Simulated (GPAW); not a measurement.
# Calculated records

```
Work function of MoGe2As4 monolayer at several levels
1.0
     3.68241    0.00000    0.00000
    -1.84120    3.18905    0.00000
     0.00000    0.00000   28.22690
As Ge Mo
4 2 1
Direct
  0.00000 0.00000 0.31884
  0.33333 0.66667 0.44810
  0.33333 0.66667 0.55190
  0.00000 0.00000 0.68115
  0.33333 0.66667 0.36092
  0.33333 0.66667 0.63907
  0.00000 0.00000 0.50000
# method: GPAW, PAW setups; slab in vacuum (and 2 further levels or steps)
# program: GPAW 26.7.0
# settings of one run: mode pw, cutoff 400 eV, PBE, k mesh (9, 9), fermi-dirac smearing, smearing width 0.05 eV, nbands 200, dipole on, probe 6.8 Å, vac 9 Å
# cost: 10 runs, 57 min in all on 1 thread of Arm Neoverse V1, shared host (the runs of this entry)
# notes: Work functions of a gapped slab move with the place of the Fermi level in the gap; over the runs without a planted fault the highest filled level on the mesh lies 4.76 (lcao) to 5.39 eV (vdW-DF2) under the upper vacuum level. The layer’s cell and atoms come from the relaxation; spin-orbit coupling and temperature are left out.
# work function, upper and lower face (Fermi level placed in the gap by the smearing): 4.721 and 4.710 eV
# ionisation energy from the upper face (highest filled level on the mesh): 4.99 eV
# electron affinity from the upper face (lowest empty Kohn-Sham level on the mesh): 4.48 eV
# dipole along the normal: 9.3e-4 e Å, near the numerical noise
```

[Logs are printed without paths, hosts, clocks, repeated set-up lines and the standing remarks that a program may print on its own settings, such as how far it seeks lower states.]

[Hosts, paths, dates, database ids (printed as entryN), source tags and the programs' standing remarks are cut or masked in the printed files.]
